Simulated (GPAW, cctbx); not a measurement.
# LiF under hydrostatic strain (PBE): the 111 structure factor

Question: how do the X-ray and electron structure factors of 111 follow the lattice constant, and does the bonding part keep its size?

LiF (Fm-3m, 8 atoms in the cube) is run at 7 fixed lattice constants; settings at the smallest: PBE, 600 eV, 10×10×10 k-points, Fermi–Dirac width 0.02 eV. All densities: GPAW, PBE, all-electron density rebuilt from PAW, static atoms, no spin–orbit coupling; “free” means superposed spherical PBE atoms. F and V are absolute values.

```
 a (Å)   d (Å)  F free (e)  F crystal (e)  ΔF (e)  V free (V)  V crystal (V)  Δρ at the bond midpoint (e/Å³)
3.9072  2.2558       18.42          19.25   +0.82       2.180          1.858                           +0.03
3.9683  2.2911       18.63          19.45   +0.83       2.069          1.750                           +0.03
4.0700  2.3498       18.95          19.79   +0.84       1.896          1.580                           +0.02
4.1229  2.3804       19.11          19.96   +0.85       1.812          1.496                           +0.02
4.1758  2.4109       19.27          20.13   +0.86       1.731          1.416                           +0.02
4.2328  2.4438       19.43          20.31   +0.87       1.648          1.333                           +0.02
```

**Problem.** Fit |V(111)| of the crystal against a and predict it at a = 4.0212 Å.

Take x = a − 4.1. Least squares by hand for |V| = A + B·x, n = 6: Σx = -0.12300, Σy = 9.4330, Σx² = 0.079323, Σxy = -0.3175. B = (nΣxy − ΣxΣy)/(nΣx² − (Σx)²) = -1.6160, A = (Σy − BΣx)/n = 1.5390. Residuals: +0.007, -0.002, -0.008, -0.006, -0.001, +0.009 V.

At x = -0.0788 the line gives 1.666 V.

A parabola through the same points has an x² coefficient of +0.5901 (r.m.s. residual 0.000, against 0.006 for the line) and gives 1.660 V.

The withheld run gives 1.660 V: the line misses by +0.006 and the parabola by 0.000 V, on a range of 0.525 V across the series. Its full row: a (Å) 4.0212, d (Å) 2.3216, F free (e) 18.80, F crystal (e) 19.63, ΔF (e) +0.84, V free (V) 1.977, V crystal (V) 1.660, Δρ at the bond midpoint (e/Å³) +0.02.

|V| falls by 0.066 V, or 4.2 %, for each per cent of expansion. The bonding part ΔF goes from +0.82 e at the smallest cell to +0.87 e at the largest, so it grows as the cell expands. In V it is worth -14.8 to -19.1 %.

Wall times in the study that this comes from, which may hold more runs than are used here (LiF), on shared hosts:

| program | run | level | atoms | k-mesh | cutoff | hardware | runs | wall time |
| --- | --- | --- | --- | --- | --- | --- | --- | --- |
| GPAW | SCF and density | PBE | 2 | 10×10×10 | 600 eV | 4 MPI ranks of Arm Neoverse V2 | 4 | 3.8 to 4.7 s each |
| cctbx | structure factors | – | – | – | – | 1 thread of Arm Neoverse V2 | 7 | 0.2 to 0.26 s each |
| GPAW | SCF and density | PBE | 2 | 9×9×9 | 600 eV | 4 MPI ranks of Arm Neoverse V2 | 3 | 3.6 to 4.4 s each |

Each time is that of one step. Some steps read the files of earlier runs, which need not all be listed here.

[Logs are printed without paths, hosts, clocks, repeated set-up lines and the standing remarks that a program may print on its own settings, such as how far it seeks lower states.]
